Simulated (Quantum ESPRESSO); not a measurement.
# KNi2S2: parallel and opposed starts

Aim: find out which collinear order of KNi2S2 costs least.

Method: PBEsol; plane waves with GBRV 1.5 PBEsol potentials, no spin-orbit coupling, in Quantum ESPRESSO 7.5.

## 1. The starting structure

The structure is tetragonal, space group I4/mmm (No. 139). Conventional cell: a = 3.791 Å, b = 3.791 Å, c = 12.829 Å, α = 90.00°, β = 90.00°, γ = 90.00°. K has 8 S at 3.23 Å nearest. Nearest to Ni lie 4 S at 2.36 Å. Nearest to S lie 4 Ni at 2.36 Å and 4 K at 3.23 Å. Farther neighbours and most contacts between anions are not listed.

The cell comes from the Crystallography Open Database.

## 2. Start 1: ferro ++

The signs are those of the starting moments on the seeded atoms, the atoms that are given a moment.

Input file pw.in:

```
&CONTROL
  calculation = 'scf'
  prefix = 'pwscf'
  outdir = './tmp'
  pseudo_dir = './pseudo'
  disk_io = 'nowf'
/
&SYSTEM
  ibrav = 0
  nat = 5
  ntyp = 3
  ecutwfc = 40
  ecutrho = 280
  nbnd = 40
  occupations = 'smearing'
  smearing = 'fd'
  degauss = 0.00367493
  nspin = 2
  starting_magnetization(1) = 0
  starting_magnetization(2) = 0.1111
  starting_magnetization(3) = 0
/
&ELECTRONS
  conv_thr = 1d-08
  electron_maxstep = 150
  mixing_beta = 0.3
/
ATOMIC_SPECIES
K      39.0983 k_pbesol_v1.4.uspp.F.UPF
Ni     58.6934 ni_pbesol_v1.4.uspp.F.UPF
S      32.0600 s_pbesol_v1.4.uspp.F.UPF
CELL_PARAMETERS angstrom
  -1.8955000000    1.8955000000    6.4145000000
   1.8955000000   -1.8955000000    6.4145000000
   1.8955000000    1.8955000000   -6.4145000000
ATOMIC_POSITIONS crystal
K       0.0000000000    0.0000000000    0.0000000000
Ni      0.7500000000    0.2500000000    0.5000000000
Ni      0.2500000000    0.7500000000    0.5000000000
S       0.3600000000    0.3600000000    0.0000000000
S       0.6400000000    0.6400000000    0.0000000000
K_POINTS automatic
8 8 8 0 0 0
```

Started as:

```console
$ OMP_NUM_THREADS=1 mpirun -n 4 pw.x -nk 4 -in pw.in > pw.out
```

Log:

```text
Program PWSCF v.7.5 starts

     Message from routine setup:
     using ibrav=0 with symmetry is DISCOURAGED, use correct ibrav instead

     K-points division:     npool     =       4
     Subspace diagonalization in iterative solution of the eigenvalue problem:

     G-vector sticks info
     --------------------
     sticks:   dense  smooth     PW     G-vecs:    dense   smooth      PW
     Sum        2715    1565    561                49161    21333    4557

     Using Slab Decomposition

     bravais-lattice index     =            0
     lattice parameter (alat)  =      13.1376  a.u.
     unit-cell volume          =     622.1097 (a.u.)^3
     number of atoms/cell      =            5
     number of atomic types    =            3
     number of electrons       =        57.00
     number of Kohn-Sham states=           40
     kinetic-energy cutoff     =      40.0000  Ry
     charge density cutoff     =     280.0000  Ry
     scf convergence threshold =      1.0E-08
     mixing beta               =       0.3000
     number of iterations used =            8  plain     mixing
     Exchange-correlation= SLA  PW   PSX  PSC
                           (   1   4  10   8   0   0   0)

     celldm(1)=  13.137559  celldm(2)=   0.000000  celldm(3)=   0.000000
     celldm(4)=   0.000000  celldm(5)=   0.000000  celldm(6)=   0.000000

     crystal axes: (cart. coord. in units of alat)
               a(1) = (  -0.272652   0.272652   0.922671 )
               a(2) = (   0.272652  -0.272652   0.922671 )
               a(3) = (   0.272652   0.272652  -0.922671 )

     reciprocal axes: (cart. coord. in units 2 pi/alat)
               b(1) = ( -0.000000  1.833842  0.541905 )
               b(2) = (  1.833842 -0.000000  0.541905 )
               b(3) = (  1.833842  1.833842  0.000000 )

     PseudoPot. # 1 for K  read from file:
     k_pbesol_v1.4.uspp.F.UPF
     Pseudo is Ultrasoft + core correction, Zval =  9.0
     Generated by new atomic code, or converted to UPF format
     Using radial grid of  841 points,  6 beta functions with:
                l(1) =   0
                l(2) =   0
                l(3) =   1
                l(4) =   1
                l(5) =   2
                l(6) =   2
     Q(r) pseudized with  6 coefficients,  rinner =    1.500   1.500   1.500
                                                       1.500   1.500

     PseudoPot. # 2 for Ni read from file:
     ni_pbesol_v1.4.uspp.F.UPF
     Pseudo is Ultrasoft + core correction, Zval = 18.0
     Generated by new atomic code, or converted to UPF format
     Using radial grid of  865 points,  6 beta functions with:
                l(1) =   0
                l(2) =   0
                l(3) =   1
                l(4) =   1
                l(5) =   2
                l(6) =   2
     Q(r) pseudized with 10 coefficients,  rinner =    0.980   0.980   0.980
                                                       0.980   0.980

     PseudoPot. # 3 for S  read from file:
     s_pbesol_v1.4.uspp.F.UPF
     Pseudo is Ultrasoft + core correction, Zval =  6.0
     Generated by new atomic code, or converted to UPF format
     Using radial grid of  907 points,  6 beta functions with:
                l(1) =   0
                l(2) =   0
                l(3) =   1
                l(4) =   1
                l(5) =   2
                l(6) =   2
     Q(r) pseudized with  8 coefficients,  rinner =    1.300   1.300   1.300
                                                       1.300   1.300

     atomic species   valence    mass     pseudopotential
     K                 9.00    39.09830     K ( 1.00)
     Ni               18.00    58.69340     Ni( 1.00)
     S                 6.00    32.06000     S ( 1.00)

     Starting magnetic structure
     atomic species   magnetization
     K               0.000
     Ni              0.111
     S               0.000

     16 Sym. Ops., with inversion, found

   Cartesian axes

     site n.     atom                  positions (alat units)
         1        K      tau(   1) = (   0.0000000   0.0000000   0.0000000  )
         2        Ni     tau(   2) = (   0.0000000   0.2726516   0.4613356  )
         3        Ni     tau(   3) = (   0.2726516   0.0000000   0.4613356  )
         4        S      tau(   4) = (  -0.0000000  -0.0000000   0.6643233  )
         5        S      tau(   5) = (   0.0000000   0.0000000   1.1810192  )

     number of k points=    59  Fermi-Dirac smearing, width (Ry)=  0.0037
                       cart. coord. in units 2pi/alat
        k(    1) = (   0.0000000   0.0000000   0.0000000), wk =   0.0019531
        k(    2) = (   0.2292303   0.2292303   0.0000000), wk =   0.0078125
        k(    3) = (   0.4584606   0.4584606   0.0000000), wk =   0.0078125
        k(    4) = (   0.6876909   0.6876909   0.0000000), wk =   0.0078125
        k(    5) = (  -0.9169212  -0.9169212   0.0000000), wk =   0.0039062
        [... 54 further k-points ...]

     Dense  grid:    49161 G-vectors     FFT dimensions: (  72,  72,  72)

     Smooth grid:    21333 G-vectors     FFT dimensions: (  54,  54,  54)

     Check: negative core charge=   -0.000007
     Generating pointlists ...
     new r_m :   0.1915 (alat units)  2.5153 (a.u.) for type    1
     new r_m :   0.1402 (alat units)  1.8421 (a.u.) for type    2
     new r_m :   0.1402 (alat units)  1.8421 (a.u.) for type    3

     Initial potential from superposition of free atoms

     starting charge      52.4963, renormalised to      57.0000
     Starting wfcs are   42 randomized atomic wfcs

     Self-consistent Calculation

     iteration #  1     ecut=    40.00 Ry     beta= 0.30
     Davidson diagonalization with overlap
     ethr =  1.00E-02,  avg # of iterations =  7.7

     total energy              =    -758.19521502 Ry
     estimated scf accuracy    <      96.32957887 Ry

     total magnetization       =     0.38 Bohr mag/cell
     absolute magnetization    =     0.64 Bohr mag/cell

     iteration #  2     ecut=    40.00 Ry     beta= 0.30
     Davidson diagonalization with overlap
     ethr =  1.00E-02,  avg # of iterations =  5.0

     total energy              =    -785.37394837 Ry
     estimated scf accuracy    <      79.77030250 Ry

     total magnetization       =     0.19 Bohr mag/cell
     absolute magnetization    =     0.24 Bohr mag/cell

     iteration #  3     ecut=    40.00 Ry     beta= 0.30
     Davidson diagonalization with overlap
     ethr =  1.00E-02,  avg # of iterations =  3.4

     total energy              =    -790.55412375 Ry
     estimated scf accuracy    <      11.12950301 Ry

     total magnetization       =     0.16 Bohr mag/cell
     absolute magnetization    =     0.26 Bohr mag/cell

     [... further iterations left out ...]

     iteration # 15     ecut=    40.00 Ry     beta= 0.30
     Davidson diagonalization with overlap
     ethr =  2.21E-09,  avg # of iterations =  5.5

     total energy              =    -791.32412204 Ry
     estimated scf accuracy    <       0.00000108 Ry

     total magnetization       =     2.58 Bohr mag/cell
     absolute magnetization    =     2.67 Bohr mag/cell

     iteration # 16     ecut=    40.00 Ry     beta= 0.30
     Davidson diagonalization with overlap
     ethr =  1.89E-09,  avg # of iterations =  2.4

     total energy              =    -791.32412306 Ry
     estimated scf accuracy    <       0.00000141 Ry

     total magnetization       =     2.58 Bohr mag/cell
     absolute magnetization    =     2.68 Bohr mag/cell

     iteration # 17     ecut=    40.00 Ry     beta= 0.30
     Davidson diagonalization with overlap
     ethr =  1.89E-09,  avg # of iterations =  2.1

     total energy              =    -791.32412376 Ry
     estimated scf accuracy    <       0.00000012 Ry

     total magnetization       =     2.58 Bohr mag/cell
     absolute magnetization    =     2.67 Bohr mag/cell

     iteration # 18     ecut=    40.00 Ry     beta= 0.30
     Davidson diagonalization with overlap
     ethr =  2.08E-10,  avg # of iterations =  2.9

     Magnetic moment per site  (integrated on atomic sphere of radius R)
     atom   1 (R=0.191)  charge=  7.9609  magn=  0.0145
     atom   2 (R=0.140)  charge= 16.3316  magn=  0.9954
     atom   3 (R=0.140)  charge= 16.3316  magn=  0.9954
     atom   4 (R=0.140)  charge=  3.9501  magn=  0.2042
     atom   5 (R=0.140)  charge=  3.9501  magn=  0.2042

     End of self-consistent calculation

     Number of k-points >= 100: set verbosity='high' to print the bands.

     the Fermi energy is     8.8120 ev

!    total energy              =    -791.32412383 Ry
     estimated scf accuracy    <          7.5E-09 Ry
     smearing contrib. (-TS)   =      -0.00275313 Ry
     internal energy E=F+TS    =    -791.32137070 Ry

     The total energy is F=E-TS. E is the sum of the following terms:
     one-electron contribution =    -742.20569614 Ry
     hartree contribution      =     392.45303085 Ry
     xc contribution           =     -96.07516694 Ry
     ewald contribution        =    -345.49353848 Ry

     total magnetization       =     2.58 Bohr mag/cell
     absolute magnetization    =     2.67 Bohr mag/cell

     convergence has been achieved in  18 iterations

=------------------------------------------------------------------------------=
   JOB DONE.
=------------------------------------------------------------------------------=
```

Wall time 6.4 min (4 MPI ranks of AMD EPYC 7571, shared host); peak memory 0.94 GiB.

Spin moment in the atom's sphere by atom:

```
atom  spin moment in the atom's sphere (μB)
  K1                                  0.015
 Ni2                                  0.995
 Ni3                                  0.995
  S4                                  0.204
  S5                                  0.204
```

Read from the output:

| Quantity | Value |
| --- | --- |
| smearing term TS | 0.03746 eV |
| magnetization | 2.577 μB |
| absolute magnetization | 2.67 μB |
| final state | ferromagnetic |

## 3. Run 2 (antiferro +−)

Changes to pw.in since step 2:

```diff
@@ -10,6 +10,6 @@
   nat = 5
-  ntyp = 3
+  ntyp = 4
   ecutwfc = 40
   ecutrho = 280
-  nbnd = 40
+  nbnd = 38
   occupations = 'smearing'
@@ -20,3 +20,4 @@
   starting_magnetization(2) = 0.1111
-  starting_magnetization(3) = 0
+  starting_magnetization(3) = -0.1111
+  starting_magnetization(4) = 0
 /
@@ -29,3 +30,4 @@
 K      39.0983 k_pbesol_v1.4.uspp.F.UPF
-Ni     58.6934 ni_pbesol_v1.4.uspp.F.UPF
+Ni1    58.6934 ni_pbesol_v1.4.uspp.F.UPF
+Ni2    58.6934 ni_pbesol_v1.4.uspp.F.UPF
 S      32.0600 s_pbesol_v1.4.uspp.F.UPF
@@ -37,4 +39,4 @@
 K       0.0000000000    0.0000000000    0.0000000000
-Ni      0.7500000000    0.2500000000    0.5000000000
-Ni      0.2500000000    0.7500000000    0.5000000000
+Ni1     0.7500000000    0.2500000000    0.5000000000
+Ni2     0.2500000000    0.7500000000    0.5000000000
 S       0.3600000000    0.3600000000    0.0000000000
```

Log:

```text
[banner, memory and clock lines left out]
Program PWSCF v.7.5 starts

     Message from routine setup:
     using ibrav=0 with symmetry is DISCOURAGED, use correct ibrav instead

     bravais-lattice index     =            0
     lattice parameter (alat)  =      13.1376  a.u.
     unit-cell volume          =     622.1097 (a.u.)^3
     number of atoms/cell      =            5
     number of atomic types    =            4
     number of electrons       =        57.00
     number of Kohn-Sham states=           38
     kinetic-energy cutoff     =      40.0000  Ry
     charge density cutoff     =     280.0000  Ry
     scf convergence threshold =      1.0E-08
     mixing beta               =       0.3000
     number of iterations used =            8  plain     mixing
     Exchange-correlation= SLA  PW   PSX  PSC
                           (   1   4  10   8   0   0   0)

     celldm(1)=  13.137559  celldm(2)=   0.000000  celldm(3)=   0.000000
     celldm(4)=   0.000000  celldm(5)=   0.000000  celldm(6)=   0.000000

     crystal axes: (cart. coord. in units of alat)
               a(1) = (  -0.272652   0.272652   0.922671 )
               a(2) = (   0.272652  -0.272652   0.922671 )
               a(3) = (   0.272652   0.272652  -0.922671 )

     reciprocal axes: (cart. coord. in units 2 pi/alat)
               b(1) = ( -0.000000  1.833842  0.541905 )
               b(2) = (  1.833842 -0.000000  0.541905 )
               b(3) = (  1.833842  1.833842  0.000000 )

     PseudoPot. # 1 for K  read from file:
     k_pbesol_v1.4.uspp.F.UPF
     Pseudo is Ultrasoft + core correction, Zval =  9.0

     PseudoPot. # 2 for Ni read from file:
     ni_pbesol_v1.4.uspp.F.UPF
     Pseudo is Ultrasoft + core correction, Zval = 18.0

     PseudoPot. # 3 for Ni read from file:
     ni_pbesol_v1.4.uspp.F.UPF
     Pseudo is Ultrasoft + core correction, Zval = 18.0

     PseudoPot. # 4 for S  read from file:
     s_pbesol_v1.4.uspp.F.UPF
     Pseudo is Ultrasoft + core correction, Zval =  6.0

     atomic species   valence    mass     pseudopotential
     K                 9.00    39.09830     K ( 1.00)
     Ni1              18.00    58.69340     Ni( 1.00)
     Ni2              18.00    58.69340     Ni( 1.00)
     S                 6.00    32.06000     S ( 1.00)

     Starting magnetic structure
     atomic species   magnetization
     K               0.000
     Ni1             0.111
     Ni2            -0.111
     S               0.000

      8 Sym. Ops. (no inversion) found

   Cartesian axes

     site n.     atom                  positions (alat units)
         1        K      tau(   1) = (   0.0000000   0.0000000   0.0000000  )
         2        Ni1    tau(   2) = (   0.0000000   0.2726516   0.4613356  )
         3        Ni2    tau(   3) = (   0.2726516   0.0000000   0.4613356  )
         4        S      tau(   4) = (  -0.0000000  -0.0000000   0.6643233  )
         5        S      tau(   5) = (   0.0000000   0.0000000   1.1810192  )

     number of k points=    59  Fermi-Dirac smearing, width (Ry)=  0.0037
                       cart. coord. in units 2pi/alat
        k(    1) = (   0.0000000   0.0000000   0.0000000), wk =   0.0019531
        k(    2) = (   0.2292303   0.2292303   0.0000000), wk =   0.0078125
        k(    3) = (   0.4584606   0.4584606   0.0000000), wk =   0.0078125
        k(    4) = (   0.6876909   0.6876909   0.0000000), wk =   0.0078125
        k(    5) = (  -0.9169212  -0.9169212   0.0000000), wk =   0.0039062
        [... 54 further k-points ...]

     Dense  grid:    49161 G-vectors     FFT dimensions: (  72,  72,  72)

     Smooth grid:    21333 G-vectors     FFT dimensions: (  54,  54,  54)

     Check: negative core charge=   -0.000007
     Generating pointlists ...
     new r_m :   0.1915 (alat units)  2.5153 (a.u.) for type    1
     new r_m :   0.1402 (alat units)  1.8421 (a.u.) for type    2
     new r_m :   0.1402 (alat units)  1.8421 (a.u.) for type    3
     new r_m :   0.1402 (alat units)  1.8421 (a.u.) for type    4

     Initial potential from superposition of free atoms

     starting charge      52.4963, renormalised to      57.0000
     Starting wfcs are   42 randomized atomic wfcs

     Self-consistent Calculation

     iteration #  1     ecut=    40.00 Ry     beta= 0.30
     Davidson diagonalization with overlap
     ethr =  1.00E-02,  avg # of iterations =  7.7

     total energy              =    -758.51712312 Ry
     estimated scf accuracy    <      95.65207061 Ry

     total magnetization       =    -0.00 Bohr mag/cell
     absolute magnetization    =     0.70 Bohr mag/cell

     iteration #  2     ecut=    40.00 Ry     beta= 0.30
     Davidson diagonalization with overlap
     ethr =  1.00E-02,  avg # of iterations =  5.1

     total energy              =    -785.53770816 Ry
     estimated scf accuracy    <      78.34602578 Ry

     total magnetization       =     0.00 Bohr mag/cell
     absolute magnetization    =     0.23 Bohr mag/cell

     [... further iterations left out ...]

     iteration # 27     ecut=    40.00 Ry     beta= 0.30
     Davidson diagonalization with overlap
     ethr =  3.23E-11,  avg # of iterations =  1.6

     total energy              =    -791.31500430 Ry
     estimated scf accuracy    <       0.00000001 Ry

     total magnetization       =    -0.00 Bohr mag/cell
     absolute magnetization    =     0.00 Bohr mag/cell

     iteration # 28     ecut=    40.00 Ry     beta= 0.30
     Davidson diagonalization with overlap
     ethr =  1.82E-11,  avg # of iterations =  2.0

     Magnetic moment per site  (integrated on atomic sphere of radius R)
     atom   1 (R=0.191)  charge=  7.9628  magn= -0.0000
     atom   2 (R=0.140)  charge= 16.3580  magn= -0.0000
     atom   3 (R=0.140)  charge= 16.3581  magn= -0.0000
     atom   4 (R=0.140)  charge=  3.9297  magn= -0.0000
     atom   5 (R=0.140)  charge=  3.9297  magn= -0.0000

     End of self-consistent calculation

     Number of k-points >= 100: set verbosity='high' to print the bands.

     the Fermi energy is     8.8287 ev

!    total energy              =    -791.31500431 Ry
     estimated scf accuracy    <          2.2E-10 Ry
     smearing contrib. (-TS)   =      -0.00498701 Ry
     internal energy E=F+TS    =    -791.31001730 Ry

     The total energy is F=E-TS. E is the sum of the following terms:
     one-electron contribution =    -742.93156240 Ry
     hartree contribution      =     393.15845784 Ry
     xc contribution           =     -96.04337426 Ry
     ewald contribution        =    -345.49353848 Ry

     total magnetization       =    -0.00 Bohr mag/cell
     absolute magnetization    =     0.00 Bohr mag/cell

     convergence has been achieved in  28 iterations
```

Wall time 9.1 min (4 MPI ranks); peak memory 0.94 GiB; 36 min of CPU time.

The spin moment in the atom's sphere vanishes on all atoms.

This step gave:

| Property | Result |
| --- | --- |
| smearing term TS | 0.06785 eV |
| magnetization | 0 μB |
| absolute magnetization | 0 μB |
| final state | non-magnetic |

(Continued in part 2 of 2.)

[Logs and program files are shortened in this print: banners, set-up blocks, solver, clock and traceback lines can be left out without a mark of their own.]

[Logs are printed without paths, hosts, clocks, repeated set-up lines and the standing remarks that a program may print on its own settings, such as how far it seeks lower states.]

[Hosts, paths, dates, database ids (printed as entryN), source tags and the programs' standing remarks are cut or masked in the printed files.]

[Where a cell is said to come from a database of computed structures, the database is the Materials Project.]
